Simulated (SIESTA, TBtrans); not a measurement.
# 1 layer of Ir in Au(111), on the host's in-plane sites: electron transport, first of a series, part 3 of 3

How does the conductance change along a series of junctions, the first being 1 layer of Ir in Au(111), on the host's in-plane sites? The current runs along the third cell vector; the first and last atoms are layers of the leads.

SIESTA 5.4.2 and TBtrans 5.4.2; LDA, numerical atomic orbitals (SZP), PseudoDojo norm-conserving files converted to PSML; Green functions with half-infinite leads (the session's first sound run).

So far, conductance (G₀): step 4 (T(E) at 0 V, 15 atoms, case layers 1) 0.619; step 6 (2 layers of Ir in Au(111), on the host's in-plane sites, case …) 0.528; step 8 (3 layers of Ir in Au(111), on the host's in-plane sites, case …) 0.614. Also open channels of the lead: 0.805 in steps 4, 6 and 8.

## Step 9: The junction at zero bias, 18 atoms, case layers 4

This step: LDA, numerical atomic orbitals (SZP), PseudoDojo norm-conserving files converted to PSML; periodic run of the junction (SIESTA 5.4.2).

System of this step: 4 layers of Ir in Au(111), on the host's in-plane sites. The cell holds 18 atoms: 14 Au and 4 Ir. Its edges and angles: a = 2.949 Å, b = 2.949 Å, c = 41.403 Å, α = 90.0°, β = 90.0°, γ = 60.0°. Regions: left electrode layer, 3 atoms (3 Au); scattering region, 12 atoms (8 Au and 4 Ir); right electrode layer, 3 atoms (3 Au). The structure's axis is c.

Changed here: layers 4.

DEV.fdf reads:

```
SystemLabel DEV
NumberOfAtoms 18
NumberOfSpecies 2
%block ChemicalSpeciesLabel
  1 79 Au
  2 77 Ir
%endblock ChemicalSpeciesLabel
LatticeConstant 1.0 Ang
%block LatticeVectors
  2.948635 0.000000 0.000000
  1.474318 2.553593 0.000000
  0.000000 0.000000 41.403394
%endblock LatticeVectors
AtomicCoordinatesFormat Ang
%block AtomicCoordinatesAndAtomicSpecies
  0.000000 0.000000 1.203775 1
  1.474318 0.851198 3.611326 1
  2.948635 1.702395 6.018877 1
  0.000000 0.000000 8.426427 1
  1.474318 0.851198 10.833978 1
  2.948635 1.702395 13.241528 1
  0.000000 0.000000 15.407514 2
  1.474318 0.851198 17.331936 2
  2.948635 1.702395 19.256357 2
  0.000000 0.000000 21.180778 2
  1.474318 0.851198 23.346764 1
  2.948635 1.702395 25.754315 1
  0.000000 0.000000 28.161866 1
  1.474318 0.851198 30.569416 1
  2.948635 1.702395 32.976967 1
  0.000000 0.000000 35.384517 1
  1.474318 0.851198 37.792068 1
  2.948635 1.702395 40.199619 1
%endblock AtomicCoordinatesAndAtomicSpecies
XC.Functional LDA
XC.Authors PW92
PAO.BasisSize SZP
PAO.EnergyShift 0.01 Ry
PAO.SplitNorm 0.15
Mesh.Cutoff 300 Ry
ElectronicTemperature 300 K
Spin non-polarized
MaxSCFIterations 200
SCF.MustConverge true
SCF.DM.Tolerance 0.0001
SCF.H.Tolerance 0.001 eV
SCF.Mixer.Method Pulay
SCF.Mixer.Weight 0.05
SCF.Mixer.History 10
WriteMullikenPop 1
%block kgrid.MonkhorstPack
  10 0 0 0.0
  0 10 0 0.0
  0 0 2 0.0
%endblock kgrid.MonkhorstPack
%block TS.Elecs
  Left
  Right
%endblock TS.Elecs
%block TS.Elec.Left
  HS ELEC.TSHS
  DM-init bulk
  chemical-potential Left
  semi-inf-direction -A3
  electrode-position 1
  bulk true
  Eta 0.0001 eV
  Out-of-core true
  tbt.Out-of-core false
%endblock TS.Elec.Left
%block TS.Elec.Right
  HS ELEC.TSHS
  DM-init bulk
  chemical-potential Right
  semi-inf-direction +A3
  electrode-position end -1
  bulk true
  Eta 0.0001 eV
  Out-of-core true
  tbt.Out-of-core false
%endblock TS.Elec.Right
%block TS.ChemPots
  Left
  Right
%endblock TS.ChemPots
%block TS.ChemPot.Left
  mu V/2
  contour.eq
    begin
      C-Left
      T-Left
    end
%endblock TS.ChemPot.Left
%block TS.Contour.C-Left
  part circle
  from -130.0 eV + V/2 to -10 kT + V/2
  points 40
  method g-legendre
%endblock TS.Contour.C-Left
%block TS.Contour.T-Left
  part tail
  from prev to inf
  points 10
  method g-fermi
%endblock TS.Contour.T-Left
%block TS.ChemPot.Right
  mu -V/2
  contour.eq
    begin
      C-Right
      T-Right
    end
%endblock TS.ChemPot.Right
%block TS.Contour.C-Right
  part circle
  from -130.0 eV - V/2 to -10 kT - V/2
  points 40
  method g-legendre
%endblock TS.Contour.C-Right
%block TS.Contour.T-Right
  part tail
  from prev to inf
  points 10
  method g-fermi
%endblock TS.Contour.T-Right
TS.Elecs.Neglect.Principal true
TS.Contours.Eq.Pole 2.5 eV
%block TS.Contours.nEq
  neq
%endblock TS.Contours.nEq
%block TS.Contour.nEq.neq
  part line
  from -|V|/2 - 5 kT to |V|/2 + 5 kT
  delta 0.02 eV
  method mid-rule
%endblock TS.Contour.nEq.neq
Diag.ParallelOverK true
SaveElectrostaticPotential true
DM.UseSaveDM true
SolutionMethod diagon
TS.HS.Save true
```

On the command line:

```
$ OMP_NUM_THREADS=1 mpirun -n 2 siesta DEV.fdf > s3.scf0.out
```

The log of the run:

```text
[...]
initatomlists: Number of atoms, orbitals, and projectors:     18   234   478
siesta: k-grid: Number of k-points = 116
Attempting to read DM from file... Failed...
InitMesh: MESH = 30 x 30 x 432 = 388800
[...]
iscf     Eharris(eV)        E_KS(eV)     FreeEng(eV)     dDmax    Ef(eV) dHmax(eV)
[...]
scf:   28   -68688.861686   -68688.861687   -68688.884302  0.000028 -1.761985  0.002578
   scf:   29   -68688.861688   -68688.861688   -68688.884302  0.000014 -1.762074  0.003011
   scf:   30   -68688.861690   -68688.861689   -68688.884302  0.000020 -1.762117  0.001030
   scf:   31   -68688.861692   -68688.861690   -68688.884302  0.000013 -1.762158  0.000709
[...]
SCF Convergence by DM+H criterion
max |DM_out - DM_in|         :     0.0000131452
max |H_out - H_in|      (eV) :     0.0007088619
SCF cycle converged after 31 iterations
siesta:         Total =  -68688.861690
siesta:         Fermi =      -1.762158
Job completed
```

It took 1.8 min on 2 MPI ranks of Arm Neoverse V2, shared host; peak memory 0.51 GiB.

Counted from each run's Fermi level, the end layer's on-site energies lie 0.022 eV from those of the bulk electrode, a small step on average. The largest force on an atom between the electrode layers is 2.0 eV/Å, so this geometry lies well off its minimum at this level.

## Step 10: T(E) at 0 V, 18 atoms, case layers 4

This step: LDA, numerical atomic orbitals (SZP), PseudoDojo norm-conserving files converted to PSML; Hamiltonian of the periodic cell between leads' self-energies (TBtrans 5.4.2).

TBT.fdf reads:

```
TS.Voltage 0 eV
TBT.HS DEV.TSHS
%block TBT.k
  18 0 0 0.0
  0 18 0 0.0
  0 0 1 0.0
%endblock TBT.k
%block TBT.Contour.line
  from -1.02 eV to 1.02 eV
  delta 0.04 eV
  method mid-rule
%endblock TBT.Contour.line
TBT.T.Bulk true
TBT.DOS.Gf true
TBT.T.Eig 0
TBT.Elecs.Eta 0.0001 eV
%include DEV.fdf
```

On the command line:

```
$ OMP_NUM_THREADS=1 mpirun -n 2 tbtrans TBT.fdf > s3.tbt0.out
```

The log of the run:

```text
[set-up: chosen lines alone; mixer, timer, moment and ruler lines and repeats of a warning are left out throughout]
                           *  WELCOME TO TBtrans  *
reinit: Reading from file TBT.fdf
reinit: System Label: DEV
tbt: Number of transport k-points = 164
tbt: Electronic temperature (reference)             =  300.0000 K
tbt: No applied bias
tbt:           >> Electrodes <<
tbt: >> Left
tbt:   Chemical shift                               =    0.000000 eV
tbt:   Electronic temperature                       =  300.000000 K
[...]
tbt:   Electronic temperature                       =  300.000000 K
tbt:   Electrode self-energy imaginary Eta          =  0.1000E-03 eV
ts:              >> TBtrans contour <<
 Left principal cell is perfect!
 Right principal cell is perfect!
Region (12): [A]-device
  [ 4 -- 15 ]
  [ 1 -- 3 ]
  [ 4 -- 5 ]
  [ 16 -- 18 ]
  [ 14 -- 15 ]
Region (6): [TRI] device region
tbt: [memory] sum of electrode and sparse: 3.026 MB
tbt: Estimated file size of DEV.TBT.nc: 7.571 MB
[...]
Currents (ensure entire Fermi function window):
Left -> Right, V [V] / I [A]:  0.00000     V /  0.00000     A
Left -> Right, V [V] / P [W]:  0.00000     V /  0.00000     W
```

It took 34 s on 2 MPI ranks; peak memory 0.2 GiB.

One spin. Transmission against energy, zero at the Fermi level:

```csv
energy (eV),transmission
-1.000,0.330
-0.960,0.389
-0.920,0.397
-0.880,0.397
-0.840,0.341
-0.800,0.290
-0.720,0.255
-0.680,0.247
-0.640,0.300
-0.560,0.316
-0.520,0.355
-0.440,0.350
-0.400,0.320
-0.360,0.334
-0.280,0.364
-0.240,0.376
-0.200,0.391
-0.120,0.463
-0.080,0.497
-0.040,0.510
0.000,0.516
0.040,0.534
0.080,0.524
0.120,0.591
0.200,0.590
0.240,0.606
0.280,0.627
0.360,0.640
0.400,0.633
0.440,0.615
0.520,0.617
0.560,0.589
0.640,0.604
0.680,0.619
0.720,0.625
0.760,0.682
0.800,0.666
0.840,0.651
0.880,0.626
0.960,0.586
1.000,0.585
```

The conductance is 0.518 G0, 16 % under that of the case layers 1. Per area that is a resistance of 0.00187 Ω µm², or 0.668 fΩ m² once the contact resistance of the lead's 0.8053 channels (thermal mean) is taken off.

## Step 11: The junction at zero bias, 18 atoms, case layers 5

This step: LDA, numerical atomic orbitals (SZP), PseudoDojo norm-conserving files converted to PSML; periodic run of the junction (SIESTA 5.4.2).

System of this step: 5 layers of Ir in Au(111), on the host's in-plane sites. The cell holds 18 atoms: 13 Au and 5 Ir. Cell: a = 2.949 Å, b = 2.949 Å, c = 40.920 Å, α = 90.0°, β = 90.0°, γ = 60.0°. Regions: left electrode layer, 3 atoms (3 Au); scattering region, 12 atoms (7 Au and 5 Ir); right electrode layer, 3 atoms (3 Au). The structure's axis is c.

Changed here: layers 5.

DEV.fdf: that of step 9 with these lines changed.

```diff
@@ -11,3 +11,3 @@
   1.474318 2.553593 0.000000
-  0.000000 0.000000 41.403394
+  0.000000 0.000000 40.920265
 %endblock LatticeVectors
@@ -25,10 +25,10 @@
   0.000000 0.000000 21.180778 2
-  1.474318 0.851198 23.346764 1
-  2.948635 1.702395 25.754315 1
-  0.000000 0.000000 28.161866 1
-  1.474318 0.851198 30.569416 1
-  2.948635 1.702395 32.976967 1
-  0.000000 0.000000 35.384517 1
-  1.474318 0.851198 37.792068 1
-  2.948635 1.702395 40.199619 1
+  1.474318 0.851198 23.105200 2
+  2.948635 1.702395 25.271186 1
+  0.000000 0.000000 27.678736 1
+  1.474318 0.851198 30.086287 1
+  2.948635 1.702395 32.493837 1
+  0.000000 0.000000 34.901388 1
+  1.474318 0.851198 37.308939 1
+  2.948635 1.702395 39.716489 1
 %endblock AtomicCoordinatesAndAtomicSpecies
```

On the command line:

```
$ OMP_NUM_THREADS=1 mpirun -n 2 siesta DEV.fdf > s4.scf0.out
```

The log of the run:

```text
[...]
initatomlists: Number of atoms, orbitals, and projectors:     18   234   485
siesta: k-grid: Number of k-points = 116
Attempting to read DM from file... Failed...
InitMesh: MESH = 30 x 30 x 432 = 388800
[...]
iscf     Eharris(eV)        E_KS(eV)     FreeEng(eV)     dDmax    Ef(eV) dHmax(eV)
[...]
scf:   28   -67801.059456   -67801.059456   -67801.086021  0.000023 -1.716334  0.003767
   scf:   29   -67801.059459   -67801.059458   -67801.086021  0.000021 -1.716377  0.001457
   scf:   30   -67801.059458   -67801.059458   -67801.086021  0.000015 -1.716410  0.001463
   scf:   31   -67801.059457   -67801.059457   -67801.086021  0.000011 -1.716470  0.000439
[...]
SCF Convergence by DM+H criterion
max |DM_out - DM_in|         :     0.0000106427
max |H_out - H_in|      (eV) :     0.0004389096
SCF cycle converged after 31 iterations
siesta:         Total =  -67801.059457
siesta:         Fermi =      -1.716470
Job completed
```

It took 1.8 min on 2 MPI ranks; peak memory 0.51 GiB.

Counted from each run's Fermi level, the end layer's on-site energies lie 0.017 eV from those of the bulk electrode, a small step on average. The largest force on an atom between the electrode layers is 1.8 eV/Å, so this geometry lies well off its minimum at this level.

## Step 12: T(E) at 0 V, 18 atoms, case layers 5

This step: LDA, numerical atomic orbitals (SZP), PseudoDojo norm-conserving files converted to PSML; Hamiltonian of the periodic cell between leads' self-energies (TBtrans 5.4.2).

TBT.fdf is that of step 10.

On the command line:

```
$ OMP_NUM_THREADS=1 mpirun -n 2 tbtrans TBT.fdf > s4.tbt0.out
```

The log of the run:

```text
[set-up: chosen lines alone; mixer, timer, moment and ruler lines and repeats of a warning are left out throughout]
                           *  WELCOME TO TBtrans  *
reinit: Reading from file TBT.fdf
reinit: System Label: DEV
tbt: Number of transport k-points = 164
tbt: Electronic temperature (reference)             =  300.0000 K
tbt: No applied bias
tbt:           >> Electrodes <<
tbt: >> Left
tbt:   Chemical shift                               =    0.000000 eV
tbt:   Electronic temperature                       =  300.000000 K
[...]
tbt:   Electronic temperature                       =  300.000000 K
tbt:   Electrode self-energy imaginary Eta          =  0.1000E-03 eV
ts:              >> TBtrans contour <<
 Left principal cell is perfect!
 Right principal cell is perfect!
Region (12): [A]-device
  [ 4 -- 15 ]
  [ 1 -- 3 ]
  [ 4 -- 5 ]
  [ 16 -- 18 ]
  [ 14 -- 15 ]
Region (6): [TRI] device region
tbt: [memory] sum of electrode and sparse: 3.144 MB
tbt: Estimated file size of DEV.TBT.nc: 7.571 MB
[...]
Currents (ensure entire Fermi function window):
Left -> Right, V [V] / I [A]:  0.00000     V /  0.00000     A
Left -> Right, V [V] / P [W]:  0.00000     V /  0.00000     W
```

The job ended after 34 s (2 MPI ranks; peak memory 0.21 GiB).

One spin. Transmission against energy, zero at the Fermi level:

```csv
energy (eV),transmission
-1.000,0.401
-0.960,0.424
-0.880,0.334
-0.840,0.314
-0.800,0.317
-0.720,0.395
-0.680,0.414
-0.640,0.416
-0.560,0.440
-0.520,0.435
-0.440,0.392
-0.400,0.366
-0.360,0.361
-0.280,0.459
-0.240,0.484
-0.200,0.475
-0.120,0.452
-0.080,0.480
-0.040,0.513
0.000,0.499
0.040,0.540
0.080,0.529
0.120,0.546
0.200,0.542
0.240,0.513
0.280,0.559
0.360,0.605
0.400,0.639
0.440,0.649
0.520,0.605
0.560,0.575
0.640,0.481
0.680,0.527
0.720,0.538
0.800,0.546
0.840,0.592
0.880,0.662
0.960,0.641
1.000,0.653
```

The conductance is 0.512 G0, 17 % under that of the case layers 1. Per area that is a resistance of 0.00190 Ω µm², or 0.690 fΩ m² once the contact resistance of the lead's 0.8053 channels (thermal mean) is taken off.

## Step 13: The junction at zero bias, 18 atoms, case layers 6

This step: LDA, numerical atomic orbitals (SZP), PseudoDojo norm-conserving files converted to PSML; periodic run of the junction (SIESTA 5.4.2).

System of this step: 6 layers of Ir in Au(111), on the host's in-plane sites. The cell holds 18 atoms: 12 Au and 6 Ir. Its edges and angles: a = 2.949 Å, b = 2.949 Å, c = 40.437 Å, α = 90.0°, β = 90.0°, γ = 60.0°. Regions: left electrode layer, 3 atoms (3 Au); scattering region, 12 atoms (6 Au and 6 Ir); right electrode layer, 3 atoms (3 Au). The structure's axis is c.

Changed here: layers 6.

DEV.fdf: that of step 11 with these lines changed.

```diff
@@ -11,3 +11,3 @@
   1.474318 2.553593 0.000000
-  0.000000 0.000000 40.920265
+  0.000000 0.000000 40.437135
 %endblock LatticeVectors
@@ -26,9 +26,9 @@
   1.474318 0.851198 23.105200 2
-  2.948635 1.702395 25.271186 1
-  0.000000 0.000000 27.678736 1
-  1.474318 0.851198 30.086287 1
-  2.948635 1.702395 32.493837 1
-  0.000000 0.000000 34.901388 1
-  1.474318 0.851198 37.308939 1
-  2.948635 1.702395 39.716489 1
+  2.948635 1.702395 25.029621 2
+  0.000000 0.000000 27.195607 1
+  1.474318 0.851198 29.603158 1
+  2.948635 1.702395 32.010708 1
+  0.000000 0.000000 34.418259 1
+  1.474318 0.851198 36.825809 1
+  2.948635 1.702395 39.233360 1
 %endblock AtomicCoordinatesAndAtomicSpecies
```

On the command line:

```
$ OMP_NUM_THREADS=1 mpirun -n 2 siesta DEV.fdf > s5.scf0.out
```

The log of the run:

```text
[...]
initatomlists: Number of atoms, orbitals, and projectors:     18   234   492
siesta: k-grid: Number of k-points = 116
Attempting to read DM from file... Failed...
InitMesh: MESH = 30 x 30 x 432 = 388800
[...]
iscf     Eharris(eV)        E_KS(eV)     FreeEng(eV)     dDmax    Ef(eV) dHmax(eV)
[...]
scf:   32   -66913.313709   -66913.313713   -66913.343895  0.000020 -1.654901  0.002748
   scf:   33   -66913.313709   -66913.313711   -66913.343895  0.000011 -1.654894  0.002542
   scf:   34   -66913.313707   -66913.313709   -66913.343895  0.000016 -1.654921  0.001157
   scf:   35   -66913.313710   -66913.313709   -66913.343895  0.000006 -1.654908  0.000590
[...]
SCF Convergence by DM+H criterion
max |DM_out - DM_in|         :     0.0000055243
max |H_out - H_in|      (eV) :     0.0005899485
SCF cycle converged after 35 iterations
siesta:         Total =  -66913.313709
siesta:         Fermi =      -1.654908
Job completed
```

Wall time 2.1 min (2 MPI ranks); peak memory 0.51 GiB.

Counted from each run's Fermi level, the end layer's on-site energies lie 0.032 eV from those of the bulk electrode, a small step on average. The largest force on an atom between the electrode layers is 1.8 eV/Å, so this geometry lies well off its minimum at this level.

## Step 14: Transmission at zero bias, 18 atoms, case layers 6

This step: LDA, numerical atomic orbitals (SZP), PseudoDojo norm-conserving files converted to PSML; Hamiltonian of the periodic cell between leads' self-energies (TBtrans 5.4.2).

TBT.fdf is that of step 12.

On the command line:

```
$ OMP_NUM_THREADS=1 mpirun -n 2 tbtrans TBT.fdf > s5.tbt0.out
```

The log of the run:

```text
[set-up: chosen lines alone; mixer, timer, moment and ruler lines and repeats of a warning are left out throughout]
                           *  WELCOME TO TBtrans  *
reinit: Reading from file TBT.fdf
reinit: System Label: DEV
tbt: Number of transport k-points = 164
tbt: Electronic temperature (reference)             =  300.0000 K
tbt: No applied bias
tbt:           >> Electrodes <<
tbt: >> Left
tbt:   Chemical shift                               =    0.000000 eV
tbt:   Electronic temperature                       =  300.000000 K
[...]
tbt:   Electronic temperature                       =  300.000000 K
tbt:   Electrode self-energy imaginary Eta          =  0.1000E-03 eV
ts:              >> TBtrans contour <<
 Left principal cell is perfect!
 Right principal cell is perfect!
Region (12): [A]-device
  [ 4 -- 15 ]
  [ 1 -- 3 ]
  [ 4 -- 5 ]
  [ 16 -- 18 ]
  [ 14 -- 15 ]
Region (5): [TRI] device region
tbt: [memory] sum of electrode and sparse: 3.262 MB
tbt: Estimated file size of DEV.TBT.nc: 7.571 MB
[...]
Currents (ensure entire Fermi function window):
Left -> Right, V [V] / I [A]:  0.00000     V /  0.00000     A
Left -> Right, V [V] / P [W]:  0.00000     V /  0.00000     W
```

Run time: 34 s. Hardware: 2 MPI ranks; peak memory 0.22 GiB.

One spin. The transmission by energy, zero at the Fermi level:

```csv
energy (eV),transmission
-1.000,0.275
-0.920,0.321
-0.880,0.359
-0.800,0.306
-0.720,0.358
-0.640,0.339
-0.600,0.360
-0.520,0.352
-0.440,0.376
-0.360,0.398
-0.320,0.435
-0.280,0.536
-0.240,0.489
-0.160,0.482
-0.120,0.527
-0.040,0.501
0.000,0.468
0.040,0.518
0.080,0.564
0.120,0.536
0.160,0.543
0.200,0.584
0.240,0.561
0.320,0.534
0.360,0.525
0.440,0.558
0.480,0.569
0.520,0.568
0.600,0.526
0.640,0.518
0.720,0.548
0.800,0.576
0.880,0.539
0.920,0.588
1.000,0.624
```

The conductance is 0.497 G0, 20 % under that of the case layers 1. Per area that is a resistance of 0.00196 Ω µm², or 0.749 fΩ m² once the contact resistance of the lead's 0.8053 channels (thermal mean) is taken off.

## Step 15: Comparing the runs

The runs compared:

```csv
case,conductance (G₀)
layers 1,0.6194
layers 2,0.5281
layers 3,0.6140
layers 4,0.5184
layers 5,0.5124
layers 6,0.4968
```

The runs together. Transmission against energy, zero at the Fermi level:

```csv
energy (eV),layers 1,layers 2,layers 3,layers 4,layers 5,layers 6
-1.000,0.467,0.512,0.373,0.330,0.401,0.275
-0.920,0.465,0.508,0.360,0.397,0.382,0.321
-0.840,0.441,0.476,0.377,0.341,0.314,0.330
-0.760,0.424,0.461,0.419,0.260,0.339,0.299
-0.680,0.431,0.454,0.370,0.247,0.414,0.367
-0.600,0.435,0.464,0.387,0.298,0.438,0.360
-0.520,0.474,0.484,0.453,0.355,0.435,0.352
-0.440,0.468,0.476,0.469,0.350,0.392,0.376
-0.360,0.461,0.432,0.514,0.334,0.361,0.398
-0.280,0.506,0.521,0.554,0.364,0.459,0.536
-0.200,0.513,0.549,0.615,0.391,0.475,0.458
-0.120,0.533,0.550,0.635,0.463,0.452,0.527
-0.040,0.575,0.544,0.606,0.510,0.513,0.501
0.000,0.606,0.528,0.643,0.516,0.499,0.468
0.040,0.686,0.529,0.594,0.534,0.540,0.518
0.120,0.700,0.452,0.540,0.591,0.546,0.536
0.160,0.700,0.435,0.547,0.594,0.545,0.543
0.200,0.699,0.421,0.585,0.590,0.542,0.584
0.280,0.696,0.402,0.634,0.627,0.559,0.517
0.360,0.689,0.401,0.607,0.640,0.605,0.525
0.440,0.678,0.396,0.613,0.615,0.649,0.558
0.520,0.636,0.390,0.585,0.617,0.605,0.568
0.600,0.676,0.382,0.618,0.550,0.541,0.526
0.680,0.693,0.412,0.579,0.619,0.527,0.520
0.760,0.703,0.499,0.587,0.682,0.550,0.558
0.800,0.706,0.546,0.589,0.666,0.546,0.576
0.840,0.706,0.574,0.590,0.651,0.592,0.543
0.920,0.696,0.593,0.588,0.581,0.626,0.588
1.000,0.674,0.615,0.581,0.585,0.653,0.624
```

## Step 16: Trend over the series

This step: conductance over a series of junctions (SIESTA post-processed).

The members are gathered to read the trend.

Conductance against layers:

```csv
layers,"conductance (G0 = 2e²/h, a cell)"
1.00,0.619
2.00,0.528
3.00,0.614
4.00,0.518
5.00,0.512
6.00,0.497
```

## Step 17: Results

```
conductance, layers 1 : 0.619 G₀
conductance, layers 6 : 0.497 G₀
```

In words: The conductance goes from 0.619 to 0.497 G0 as the number of layers goes from 1 to 6, falling but for a rise from 2 to 3. In the case layers 1 the junction passes 77 % of what the lead's channels allow. The geometry stands as built, unrelaxed; at zero bias the first case bears forces up to 0.70 eV/Å on atoms away from the electrode layers. In the case layers 6 T(E) doesn't run one way near the Fermi level; it lies from 0.47 to 0.56 within 0.08 eV. The transverse mesh and the energy step were not refined, so the conductance is not shown to be converged. The film keeps the host's in-plane lattice and layer stacking, a strained phase that need not be stable. Spin-orbit coupling is left out. Of the session's 22 records, 8 are not shown: repeated electrode runs and relaxations, cycles of the same form as earlier ones, some side tests of settings, or summaries that rest on unsound runs.

[Logs are printed without paths, hosts, clocks, repeated set-up lines and the standing remarks that a program may print on its own settings, such as how far it seeks lower states.]

[Hosts, paths, dates, database ids (printed as entryN), source tags and the programs' standing remarks are cut or masked in the printed files.]

[The hand estimate by Mott's formula is printed only where it lies within 25 % of the full integral.]
